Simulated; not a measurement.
Records of electronic-structure calculations. Some values are withheld and marked by numbers in brackets.

## The 1T-NiTe2 bilayer (AA) under a gate

The cell holds 6 atoms: 4 Te and 2 Ni. Its edges and angles: a = 3.795 Å, b = 3.795 Å, c = 46.210 Å, α = 90.0°, β = 90.0°, γ = 120.0°. Regions: layer 1: 1T-NiTe2, 3 atoms (2 Te and 1 Ni); layer 2: 1T-NiTe2, 3 atoms (2 Te and 1 Ni). Vacuum lies along c.

```xyz
6
Lattice="3.7949 0.0000 0.0000 -1.8975 3.2865 0.0000 0.0000 0.0000 46.2098" Properties=species:S:1:pos:R:3
Te    1.8975    1.0955   19.1500
Ni    0.0000    0.0000   20.5126
Te    0.0000    2.1910   21.8239
Te    1.8975    1.0955   24.3859
Ni    0.0000    0.0000   25.6972
Te    0.0000    2.1910   27.0598
```

- method: plane-wave DFT, PBE-D3(BJ), built-in PAW (and 2 further levels or steps)
- program: unnamed code
- settings of one run: cutoff 420 eV, 42×42×1 k-mesh, Fermi-Dirac occupations, smearing width 0.02585 eV, 2 layers, stack 1T-NiTe2 bilayer (AA), gates one, above, added electrons 0, PAW set soft 2, distance from the layer to a gate 5 Å
- cost: 12 runs, 1.8 h in all on 4 threads of Arm Neoverse V1, shared host (the runs of this entry)
- notes: The program’s warnings: xc potential rough in thin density. The main runs have no spin polarisation; a magnetic state could lie lower and would change these results. Spin-orbit coupling is left out, which matters for the bands of elements this heavy.
- gap with uncharged gates: none
- gate voltage at 10×10¹³ holes per cm²: [1]
- gate voltage at 10×10¹³ electrons per cm²: +6.29 V
- total capacitance near 8×10¹³ holes per cm²: 2.34 µF/cm²

Q: Give the missing entries.

[1] gate voltage at 10×10¹³ holes per cm² (1T-NiTe2 bilayer, AA): -6.74 V. Putting 10×10¹³ holes per cm² on the layer takes -6.74 V on the gate; how far the Fermi level moves against the bands is taken for single layers without spin and with an even electron count alone.

[Logs are printed without paths, hosts, clocks, repeated set-up lines and the standing remarks that a program may print on its own settings, such as how far it seeks lower states.]

[Hosts, paths, dates, database ids (printed as entryN), source tags and the programs' standing remarks are cut or masked in the printed files.]

[Maps of the electrostatic potential energy from the program leave out the sawtooth potential of an applied field or a dipole correction, so their vacuum need not be flat; planar profiles and work functions include it.]
